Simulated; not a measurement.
Records of electronic-structure calculations.

A hypothetical structure for Tl3Si. The structure is cubic, space group Pm-3m (No. 221). Conventional cell: a = 4.757 Å, b = 4.757 Å, c = 4.757 Å, α = 90.00°, β = 90.00°, γ = 90.00°. Nearest to Tl lie 8 Tl at 3.36 Å and 4 Si at 3.36 Å. Nearest to Si lie 12 Tl at 3.36 Å. Farther neighbours are not listed. The calculation used DFT, r2SCAN, plane-wave PAW, files of the set soft_1, scalar-relativistic, no spin, cell and ions relaxed at zero pressure; PAW set soft_1 (and 1 further level or step), with cutoff 500 eV, 6×6×6 k-mesh, Fermi-Dirac occupations, smearing width 0.05 eV, PAW set soft 1 in one of its runs. The space group, relaxed is Pm-3m and the conventional cell is a = 4.757, b = 4.757, c = 4.757 Å; α = 90.0°, β = 90.0°, γ = 90.0°. The volume per atom is 26.90 Å³ (guess 26.96). It took 2 runs, 7.9 s in all on 4 threads of Intel Xeon Platinum 8488C (Sapphire Rapids), shared host (the runs of this entry). Tl3Si relaxes to Pm-3m with a = 4.757, b = 4.757 and c = 4.757 Å. The guessed volume was near the relaxed one. Bands cross the Fermi level, so it is a metal or semimetal at this level. The electron count is odd, which forces that without spin polarisation or a larger cell. Spin-orbit coupling is left out, which can matter for elements this heavy.

[Hosts, paths, dates, database ids (printed as entryN), source tags and the programs' standing remarks are cut or masked in the printed files.]
